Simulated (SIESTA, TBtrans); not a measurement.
# Green-function transport: 1 layer of Au in Rh(111), on the host's in-plane sites, first of a series, part 2 of 3

Aim: the trend of the conductance over a series that starts from 1 layer of Au in Rh(111), on the host's in-plane sites. The current runs along the third cell vector; the first and last atoms are layers of the leads.

SIESTA 5.4.2 and TBtrans 5.4.2; PBEsol, numerical atomic orbitals (DZP), PseudoDojo norm-conserving files converted to PSML; Green functions with half-infinite leads (the session's first sound run).

So far. Step 2 (Bulk run of the lead): SIESTA lists orbital radii in bohr. The longest on the lead's atoms, 7.24 bohr, is 3.83 Å, so two such orbitals overlap up to 7.66 Å; the nearest atoms of layers two apart are 8.98 Å apart. The projectors of the pseudopotentials let the Hamiltonian reach a little farther than the overlap. Step 3 (The junction at zero bias, 15 atoms, case layers 1): This run is periodic; the leads' self-energies come in only at the next step.

## 4. Transmission at zero bias, 15 atoms, case layers 1

This step: PBEsol, numerical atomic orbitals (DZP), PseudoDojo norm-conserving files converted to PSML; Hamiltonian of the periodic cell between leads' self-energies (TBtrans 5.4.2).

With the Hamiltonian fixed, the transmission follows on an energy grid along the real axis; no further self-consistency is needed.

Contents of TBT.fdf:

```
TS.Voltage 0 eV
TBT.HS DEV.TSHS
%block TBT.k
  18 0 0 0.0
  0 18 0 0.0
  0 0 1 0.0
%endblock TBT.k
%block TBT.Contour.line
  from -1.02 eV to 1.02 eV
  delta 0.04 eV
  method mid-rule
%endblock TBT.Contour.line
TBT.T.Bulk true
TBT.DOS.Gf true
TBT.T.Eig 0
TBT.Elecs.Eta 0.0001 eV
%include DEV.fdf
```

Command:

```console
$ OMP_NUM_THREADS=1 mpirun -n 4 tbtrans TBT.fdf > s0.tbt0.out
```

Log:

```text
[set-up: chosen lines alone; mixer, timer, moment and ruler lines and repeats of a warning are left out throughout]
                           *  WELCOME TO TBtrans  *
reinit: Reading from file TBT.fdf
reinit: System Label: DEV
tbt: Number of transport k-points = 164
tbt: Electronic temperature (reference)             =  300.0000 K
tbt: No applied bias
tbt:           >> Electrodes <<
tbt: >> Left
tbt:   Chemical shift                               =    0.000000 eV
tbt:   Electronic temperature                       =  300.000000 K
tbt:   Electrode self-energy imaginary Eta          =  0.1000E-03 eV
tbt: >> Right
tbt:   Chemical shift                               =    0.000000 eV
tbt:   Electronic temperature                       =  300.000000 K
tbt:   Electrode self-energy imaginary Eta          =  0.1000E-03 eV
ts:              >> TBtrans contour <<
 Left principal cell is perfect!
 Right principal cell is perfect!
Region (9): [A]-device
  [ 4 -- 12 ]
  [ 1 -- 3 ]
  [ 4 -- 6 ]
  [ 13 -- 15 ]
  [ 10 -- 12 ]
Region (4): [TRI] device region
tbt: [memory] sum of electrode and sparse: 5.671 MB
tbt: Estimated file size of DEV.TBT.nc: 9.199 MB
[...]
Currents (ensure entire Fermi function window):
Left -> Right, V [V] / I [A]:  0.00000     V /  0.00000     A
Left -> Right, V [V] / P [W]:  0.00000     V /  0.00000     W
```

Run time: 57 s. Hardware: 4 MPI ranks of Arm Neoverse V1, shared host; peak memory 0.23 GiB.

This step gave:

```
transmission at the Fermi level : 0.8398
open channels of the lead       : 1.777
conductance                     : 0.8565 G₀
conductance per area            : 1.04e15 S/m²
```

One spin. Transmission against energy, zero at the Fermi level:

energy (eV), transmission and a bar from the least value:
```
   -1.000      0.741 #####################
   -0.960      0.765 ######################
   -0.920      0.764 ######################
   -0.800      0.742 #####################
   -0.720      0.731 ####################
   -0.600      0.697 ##################
   -0.520      0.717 ###################
   -0.480      0.727 ####################
   -0.440      0.717 ###################
   -0.320      0.692 #################
   -0.240      0.721 ###################
   -0.160      0.788 ########################
   -0.040      0.870 ##############################
    0.000      0.840 ############################
    0.040      0.873 ##############################
    0.160      0.874 ##############################
    0.240      0.806 #########################
    0.280      0.854 #############################
    0.320      0.805 #########################
    0.440      0.731 ####################
    0.520      0.663 ###############
    0.600      0.564 ########
    0.720      0.444 
    0.800      0.443 
    0.920      0.449 
    1.000      0.490 ###
```

At the mean Fermi level; k in fractions of b1, b2. Transmission by k, the first 40 of 164 rows:

```csv
k1,k2,weight,t
-0.4444,3.08e-17,0.006173,1.334
-0.3889,2.11e-17,0.006173,1.057
-0.3333,1.52e-17,0.006173,1.175
-0.2778,5.52e-18,0.006173,1.039
-0.2222,1.54e-17,0.006173,1.022
-0.1667,7.61e-18,0.006173,0.9005
-0.1111,7.70e-18,0.006173,0.6634
-0.05556,3.85e-18,0.006173,0.3401
0,0,0.003086,0.5883
0.5,-1.33e-18,0.003086,1.49
-0.4444,0.05556,0.006173,0.4753
-0.3889,0.05556,0.006173,0.9989
-0.3333,0.05556,0.006173,1.067
-0.2778,0.05556,0.006173,0.9706
-0.2222,0.05556,0.006173,1.03
-0.1667,0.05556,0.006173,0.9569
-0.1111,0.05556,0.006173,0.782
-0.05556,0.05556,0.006173,0.5597
0,0.05556,0.006173,0.3401
0.05556,0.05556,0.006173,0.3401
0.1111,0.05556,0.006173,0.5597
0.1667,0.05556,0.006173,0.782
0.2222,0.05556,0.006173,0.9568
0.2778,0.05556,0.006173,1.03
0.3333,0.05556,0.006173,0.9699
0.3889,0.05556,0.006173,1.067
0.4444,0.05556,0.006173,0.9991
0.5,0.05556,0.006173,0.4753
-0.4444,0.1111,0.006173,0.681
-0.3889,0.1111,0.006173,0.3891
-0.3333,0.1111,0.006173,1.01
-0.2778,0.1111,0.006173,0.9952
-0.2222,0.1111,0.006173,0.8823
-0.1667,0.1111,0.006173,0.9697
-0.1111,0.1111,0.006173,0.8754
-0.05556,0.1111,0.006173,0.782
0,0.1111,0.006173,0.6634
0.05556,0.1111,0.006173,0.5597
0.1111,0.1111,0.006173,0.6634
0.1667,0.1111,0.006173,0.782
```

Mulliken DOS an atom, one spin over height of the atomic layer and energy from the Fermi level.

Values in states/eV, 22 rows by 9 columns, each cell a mean:
```
0.26 0.23 0.21 0.05 0.21 0.23 0.25 0.25 0.27
0.29 0.26 0.43 0.05 0.43 0.26 0.28 0.33 0.40
0.43 0.36 0.48 0.06 0.48 0.36 0.40 0.51 0.60
0.62 0.51 0.45 0.08 0.45 0.51 0.59 0.57 0.60
0.80 0.78 0.64 0.10 0.64 0.79 0.76 0.69 0.81
1.02 1.01 0.79 0.12 0.79 0.99 0.95 1.01 1.08
1.33 1.18 0.84 0.12 0.84 1.18 1.24 1.20 1.29
1.24 1.02 0.87 0.13 0.87 1.02 1.18 1.12 1.13
1.02 1.04 0.92 0.13 0.93 1.05 0.97 0.88 0.95
0.81 1.05 1.05 0.17 1.05 1.04 0.76 0.71 0.80
0.71 0.87 0.95 0.16 0.94 0.87 0.67 0.77 0.76
0.57 0.67 0.88 0.17 0.88 0.67 0.55 0.68 0.70
0.56 0.55 0.82 0.19 0.82 0.55 0.53 0.55 0.60
0.63 0.61 0.79 0.25 0.79 0.61 0.60 0.52 0.59
0.74 0.72 0.90 0.27 0.90 0.72 0.72 0.59 0.70
0.71 0.71 0.88 0.26 0.88 0.70 0.68 0.69 0.77
0.59 0.60 0.87 0.28 0.86 0.60 0.57 0.68 0.71
0.58 0.63 0.87 0.26 0.87 0.63 0.56 0.66 0.67
0.54 0.59 0.87 0.27 0.87 0.59 0.52 0.59 0.52
1.01 0.69 1.67 0.40 1.68 0.69 1.00 0.82 0.54
0.65 0.62 0.79 0.24 0.79 0.62 0.63 0.71 0.73
0.81 0.67 0.84 0.27 0.84 0.67 0.78 0.70 0.78
```
Columns: height of the atomic layer (Å) from 7.74 to 26.1 (not evenly spaced); rows upwards: energy from the Fermi level (eV) from -1 to 1.

One spin. The open channels of the lead by energy, zero at the Fermi level:

```csv
energy (eV),open channels of the lead
-1.000,1.84
-0.960,1.85
-0.880,1.76
-0.840,1.72
-0.800,1.68
-0.720,1.65
-0.680,1.67
-0.640,1.67
-0.560,1.74
-0.520,1.78
-0.440,1.85
-0.400,1.83
-0.360,1.79
-0.280,1.72
-0.240,1.68
-0.200,1.66
-0.120,1.74
-0.080,1.74
-0.040,1.74
0.000,1.78
0.040,1.91
0.080,1.98
0.120,1.96
0.200,2.04
0.240,1.91
0.280,2.05
0.360,2.00
0.400,1.92
0.440,1.96
0.520,1.56
0.560,1.41
0.640,1.11
0.680,1.09
0.720,0.965
0.800,0.989
0.840,0.731
0.880,0.749
0.960,0.657
1.000,0.620
```

One spin; device region. Density of states, device against energy, zero at the Fermi level; read off at these points:

energy (eV), density of states, device (states/eV) and a bar from the least value:
```
   -1.000        6.6 #############
   -0.920        6.4 #############
   -0.880        5.6 ###########
   -0.800       12.8 ##############################
   -0.720        5.5 ##########
   -0.640        5.4 ##########
   -0.600        5.8 ###########
   -0.520        5.6 ###########
   -0.440        6.6 #############
   -0.360        6.5 #############
   -0.320        6.0 ###########
   -0.240        5.2 #########
   -0.160        5.1 #########
   -0.120        5.3 ##########
   -0.040        5.6 ##########
    0.000        6.9 ##############
    0.040        6.6 #############
    0.120        7.2 ###############
    0.160        7.7 ################
    0.240        7.5 ################
    0.320        8.4 ##################
    0.360        8.6 ###################
    0.440        9.8 ######################
    0.520        7.6 ################
    0.600        6.1 ############
    0.640        5.1 #########
    0.720        3.9 ######
    0.800        3.4 ####
    0.840        4.3 #######
    0.880        2.4 ##
    0.920        1.8 
    1.000        1.8
```

The conductance is 0.857 G0. By hand: With G0 = 2e²/h = 77.48 µS, G = 0.857 × 77.48 µS = 66.4 µS, a resistance of 15.1 kΩ a cell. Per area that is a resistance of 9.6e-4 Ω µm², or 0.505 fΩ m² once the contact resistance of the lead's 1.813 channels (thermal mean) is taken off.

## 5. The junction at zero bias, 15 atoms, case layers 2

This step: PBEsol, numerical atomic orbitals (DZP), PseudoDojo norm-conserving files converted to PSML; periodic run of the junction (SIESTA 5.4.2).

System of this step: 2 layers of Au in Rh(111), on the host's in-plane sites. The cell holds 15 atoms: 13 Rh and 2 Au. Its edges and angles: a = 2.708 Å, b = 2.708 Å, c = 34.454 Å, α = 90.0°, β = 90.0°, γ = 60.0°. Regions: left electrode layer, 3 atoms (3 Rh); scattering region, 9 atoms (7 Rh and 2 Au); right electrode layer, 3 atoms (3 Rh). The structure's axis is c.

Changed here: layers 2.

Contents of DEV.fdf:

```
SystemLabel DEV
NumberOfAtoms 15
NumberOfSpecies 2
%block ChemicalSpeciesLabel
  1 45 Rh
  2 79 Au
%endblock ChemicalSpeciesLabel
LatticeConstant 1.0 Ang
%block LatticeVectors
  2.708219 0.000000 0.000000
  1.354109 2.345386 0.000000
  0.000000 0.000000 34.454218
%endblock LatticeVectors
AtomicCoordinatesFormat Ang
%block AtomicCoordinatesAndAtomicSpecies
  0.000000 0.000000 1.105626 1
  1.354109 0.781795 3.316877 1
  2.708219 1.563591 5.528129 1
  0.000000 0.000000 7.739380 1
  1.354109 0.781795 9.950632 1
  2.708219 1.563591 12.161883 1
  0.000000 0.000000 14.694496 2
  1.354109 0.781795 17.548470 2
  2.708219 1.563591 20.081083 1
  0.000000 0.000000 22.292334 1
  1.354109 0.781795 24.503586 1
  2.708219 1.563591 26.714837 1
  0.000000 0.000000 28.926089 1
  1.354109 0.781795 31.137340 1
  2.708219 1.563591 33.348592 1
%endblock AtomicCoordinatesAndAtomicSpecies
XC.Functional GGA
XC.Authors PBEsol
PAO.BasisSize DZP
PAO.EnergyShift 0.01 Ry
PAO.SplitNorm 0.15
Mesh.Cutoff 300 Ry
ElectronicTemperature 300 K
Spin non-polarized
MaxSCFIterations 200
SCF.MustConverge true
SCF.DM.Tolerance 0.0001
SCF.H.Tolerance 0.001 eV
SCF.Mixer.Method Pulay
SCF.Mixer.Weight 0.05
SCF.Mixer.History 10
WriteMullikenPop 1
%block kgrid.MonkhorstPack
  10 0 0 0.0
  0 10 0 0.0
  0 0 2 0.0
%endblock kgrid.MonkhorstPack
%block TS.Elecs
  Left
  Right
%endblock TS.Elecs
%block TS.Elec.Left
  HS ELEC.TSHS
  DM-init bulk
  chemical-potential Left
  semi-inf-direction -A3
  electrode-position 1
  bulk true
  Eta 0.0001 eV
  Out-of-core true
  tbt.Out-of-core false
%endblock TS.Elec.Left
%block TS.Elec.Right
  HS ELEC.TSHS
  DM-init bulk
  chemical-potential Right
  semi-inf-direction +A3
  electrode-position end -1
  bulk true
  Eta 0.0001 eV
  Out-of-core true
  tbt.Out-of-core false
%endblock TS.Elec.Right
%block TS.ChemPots
  Left
  Right
%endblock TS.ChemPots
%block TS.ChemPot.Left
  mu V/2
  contour.eq
    begin
      C-Left
      T-Left
    end
%endblock TS.ChemPot.Left
%block TS.Contour.C-Left
  part circle
  from -130.0 eV + V/2 to -10 kT + V/2
  points 40
  method g-legendre
%endblock TS.Contour.C-Left
%block TS.Contour.T-Left
  part tail
  from prev to inf
  points 10
  method g-fermi
%endblock TS.Contour.T-Left
%block TS.ChemPot.Right
  mu -V/2
  contour.eq
    begin
      C-Right
      T-Right
    end
%endblock TS.ChemPot.Right
%block TS.Contour.C-Right
  part circle
  from -130.0 eV - V/2 to -10 kT - V/2
  points 40
  method g-legendre
%endblock TS.Contour.C-Right
%block TS.Contour.T-Right
  part tail
  from prev to inf
  points 10
  method g-fermi
%endblock TS.Contour.T-Right
TS.Elecs.Neglect.Principal true
TS.Contours.Eq.Pole 2.5 eV
%block TS.Contours.nEq
  neq
%endblock TS.Contours.nEq
%block TS.Contour.nEq.neq
  part line
  from -|V|/2 - 5 kT to |V|/2 + 5 kT
  delta 0.02 eV
  method mid-rule
%endblock TS.Contour.nEq.neq
Diag.ParallelOverK true
SaveElectrostaticPotential true
DM.UseSaveDM true
SolutionMethod diagon
TS.HS.Save true
```

Command:

```console
$ OMP_NUM_THREADS=1 mpirun -n 4 siesta DEV.fdf > s1.scf0.out
```

Log:

```text
[...]
initatomlists: Number of atoms, orbitals, and projectors:     15   285   284
siesta: k-grid: Number of k-points = 116
Attempting to read DM from file... Failed...
InitMesh: MESH = 30 x 30 x 360 = 324000
[...]
iscf     Eharris(eV)        E_KS(eV)     FreeEng(eV)     dDmax    Ef(eV) dHmax(eV)
[...]
scf:   33   -49472.222702   -49472.222702   -49472.259911  0.000029 -3.068721  0.006576
   scf:   34   -49472.222719   -49472.222711   -49472.259912  0.000088 -3.068713  0.001118
   scf:   35   -49472.222714   -49472.222713   -49472.259912  0.000014 -3.068708  0.002988
   scf:   36   -49472.222723   -49472.222718   -49472.259913  0.000044 -3.068707  0.000491
[...]
SCF Convergence by DM+H criterion
max |DM_out - DM_in|         :     0.0000437082
max |H_out - H_in|      (eV) :     0.0004905426
SCF cycle converged after 36 iterations
siesta:         Total =  -49472.222718
siesta:         Fermi =      -3.068707
Job completed
```

The job ended after 2.3 min (4 MPI ranks; peak memory 1 GiB).

Counted from each run's Fermi level, the end layer's on-site energies lie 0.0035 eV from those of the bulk electrode, a small step on average.

## 6. Transmission at zero bias, 15 atoms, case layers 2

This step: PBEsol, numerical atomic orbitals (DZP), PseudoDojo norm-conserving files converted to PSML; Hamiltonian of the periodic cell between leads' self-energies (TBtrans 5.4.2).

TBT.fdf is that of step 4.

Command:

```console
$ OMP_NUM_THREADS=1 mpirun -n 4 tbtrans TBT.fdf > s1.tbt0.out
```

Log:

```text
[set-up: chosen lines alone; mixer, timer, moment and ruler lines and repeats of a warning are left out throughout]
                           *  WELCOME TO TBtrans  *
reinit: Reading from file TBT.fdf
reinit: System Label: DEV
tbt: Number of transport k-points = 164
tbt: Electronic temperature (reference)             =  300.0000 K
tbt: No applied bias
tbt:           >> Electrodes <<
tbt: >> Left
tbt:   Chemical shift                               =    0.000000 eV
tbt:   Electronic temperature                       =  300.000000 K
[...]
tbt:   Electronic temperature                       =  300.000000 K
tbt:   Electrode self-energy imaginary Eta          =  0.1000E-03 eV
ts:              >> TBtrans contour <<
 Left principal cell is perfect!
 Right principal cell is perfect!
Region (9): [A]-device
  [ 4 -- 12 ]
  [ 1 -- 3 ]
  [ 4 -- 6 ]
  [ 13 -- 15 ]
  [ 10 -- 12 ]
Region (4): [TRI] device region
tbt: [memory] sum of electrode and sparse: 5.546 MB
tbt: Estimated file size of DEV.TBT.nc: 9.199 MB
[...]
Currents (ensure entire Fermi function window):
Left -> Right, V [V] / I [A]:  0.00000     V /  0.00000     A
Left -> Right, V [V] / P [W]:  0.00000     V /  0.00000     W
```

Run time: 55 s. Hardware: 4 MPI ranks; peak memory 0.23 GiB.

One spin. Table of transmission by energy, zero at the Fermi level:

```csv
energy (eV),transmission
-1.000,0.478
-0.920,0.466
-0.880,0.435
-0.800,0.413
-0.720,0.473
-0.640,0.498
-0.600,0.499
-0.520,0.530
-0.440,0.502
-0.360,0.475
-0.320,0.512
-0.240,0.510
-0.160,0.517
-0.120,0.555
-0.040,0.563
0.000,0.528
0.040,0.566
0.080,0.580
0.120,0.576
0.160,0.548
0.200,0.567
0.240,0.524
0.320,0.588
0.360,0.582
0.440,0.534
0.520,0.533
0.600,0.477
0.640,0.476
0.720,0.450
0.800,0.385
0.880,0.375
0.920,0.378
1.000,0.427
```

The conductance is 0.551 G0, 0.64 times that of the case layers 1. Per area that is a resistance of 0.00149 Ω µm², or 1.03 fΩ m² once the contact resistance of the lead's 1.813 channels (thermal mean) is taken off.

## 7. The junction at zero bias, 15 atoms, case layers 3

This step: PBEsol, numerical atomic orbitals (DZP), PseudoDojo norm-conserving files converted to PSML; periodic run of the junction (SIESTA 5.4.2).

System of this step: 3 layers of Au in Rh(111), on the host's in-plane sites. The cell holds 15 atoms: 12 Rh and 3 Au. Its edges and angles: a = 2.708 Å, b = 2.708 Å, c = 35.097 Å, α = 90.0°, β = 90.0°, γ = 60.0°. Regions: left electrode layer, 3 atoms (3 Rh); scattering region, 9 atoms (6 Rh and 3 Au); right electrode layer, 3 atoms (3 Rh). The structure's axis is c.

Changed here: layers 3.

DEV.fdf: that of step 5 with these lines changed.

```diff
@@ -11,3 +11,3 @@
   1.354109 2.345386 0.000000
-  0.000000 0.000000 34.454218
+  0.000000 0.000000 35.096940
 %endblock LatticeVectors
@@ -23,9 +23,9 @@
   1.354109 0.781795 17.548470 2
-  2.708219 1.563591 20.081083 1
-  0.000000 0.000000 22.292334 1
-  1.354109 0.781795 24.503586 1
-  2.708219 1.563591 26.714837 1
-  0.000000 0.000000 28.926089 1
-  1.354109 0.781795 31.137340 1
-  2.708219 1.563591 33.348592 1
+  2.708219 1.563591 20.402444 2
+  0.000000 0.000000 22.935057 1
+  1.354109 0.781795 25.146308 1
+  2.708219 1.563591 27.357560 1
+  0.000000 0.000000 29.568811 1
+  1.354109 0.781795 31.780063 1
+  2.708219 1.563591 33.991314 1
 %endblock AtomicCoordinatesAndAtomicSpecies
```

Command:

```console
$ OMP_NUM_THREADS=1 mpirun -n 4 siesta DEV.fdf > s2.scf0.out
```

Log:

```text
[...]
initatomlists: Number of atoms, orbitals, and projectors:     15   285   291
siesta: k-grid: Number of k-points = 116
Attempting to read DM from file... Failed...
InitMesh: MESH = 30 x 30 x 384 = 345600
[...]
iscf     Eharris(eV)        E_KS(eV)     FreeEng(eV)     dDmax    Ef(eV) dHmax(eV)
[...]
scf:   35   -50293.640243   -50293.640243   -50293.680120  0.000024 -2.958097  0.003052
   scf:   36   -50293.640247   -50293.640245   -50293.680120  0.000050 -2.958086  0.002900
   scf:   37   -50293.640253   -50293.640249   -50293.680120  0.000032 -2.958069  0.001357
   scf:   38   -50293.640249   -50293.640249   -50293.680120  0.000030 -2.958107  0.000839
[...]
SCF Convergence by DM+H criterion
max |DM_out - DM_in|         :     0.0000296162
max |H_out - H_in|      (eV) :     0.0008392511
SCF cycle converged after 38 iterations
siesta:         Total =  -50293.640249
siesta:         Fermi =      -2.958107
Job completed
```

Elapsed: 2.4 min, on 4 MPI ranks; peak memory 1 GiB.

Counted from each run's Fermi level, the end layer's on-site energies lie 5.5e-4 eV from those of the bulk electrode, a small step on average.

## 8. Transmission at zero bias, 15 atoms, case layers 3

This step: PBEsol, numerical atomic orbitals (DZP), PseudoDojo norm-conserving files converted to PSML; Hamiltonian of the periodic cell between leads' self-energies (TBtrans 5.4.2).

TBT.fdf is that of step 6.

Command:

```console
$ OMP_NUM_THREADS=1 mpirun -n 4 tbtrans TBT.fdf > s2.tbt0.out
```

Log:

```text
[set-up: chosen lines alone; mixer, timer, moment and ruler lines and repeats of a warning are left out throughout]
                           *  WELCOME TO TBtrans  *
reinit: Reading from file TBT.fdf
reinit: System Label: DEV
tbt: Number of transport k-points = 164
tbt: Electronic temperature (reference)             =  300.0000 K
tbt: No applied bias
tbt:           >> Electrodes <<
tbt: >> Left
tbt:   Chemical shift                               =    0.000000 eV
tbt:   Electronic temperature                       =  300.000000 K
[...]
tbt:   Electronic temperature                       =  300.000000 K
tbt:   Electrode self-energy imaginary Eta          =  0.1000E-03 eV
ts:              >> TBtrans contour <<
 Left principal cell is perfect!
 Right principal cell is perfect!
Region (9): [A]-device
  [ 4 -- 12 ]
  [ 1 -- 3 ]
  [ 4 -- 6 ]
  [ 13 -- 15 ]
  [ 10 -- 12 ]
Region (4): [TRI] device region
tbt: [memory] sum of electrode and sparse: 5.435 MB
tbt: Estimated file size of DEV.TBT.nc: 9.199 MB
[...]
Currents (ensure entire Fermi function window):
Left -> Right, V [V] / I [A]:  0.00000     V /  0.00000     A
Left -> Right, V [V] / P [W]:  0.00000     V /  0.00000     W
```

Run time: 55 s. Hardware: 4 MPI ranks; peak memory 0.23 GiB.

One spin. Transmission against energy, zero at the Fermi level:

```csv
energy (eV),transmission
-1.000,0.443
-0.920,0.418
-0.800,0.355
-0.720,0.385
-0.600,0.479
-0.520,0.422
-0.440,0.431
-0.320,0.387
-0.240,0.399
-0.160,0.457
-0.040,0.507
0.000,0.507
0.040,0.508
0.160,0.533
0.240,0.482
0.320,0.517
0.440,0.547
0.520,0.483
0.600,0.401
0.720,0.373
0.800,0.365
0.920,0.316
1.000,0.330
```

The conductance is 0.508 G0, 0.59 times that of the case layers 1. Per area that is a resistance of 0.00161 Ω µm², or 1.16 fΩ m² once the contact resistance of the lead's 1.813 channels (thermal mean) is taken off.

(Continued in part 3 of 3.)

[Logs are printed without paths, hosts, clocks, repeated set-up lines and the standing remarks that a program may print on its own settings, such as how far it seeks lower states.]

[Hosts, paths, dates, database ids (printed as entryN), source tags and the programs' standing remarks are cut or masked in the printed files.]

[The hand estimate by Mott's formula is printed only where it lies within 25 % of the full integral.]
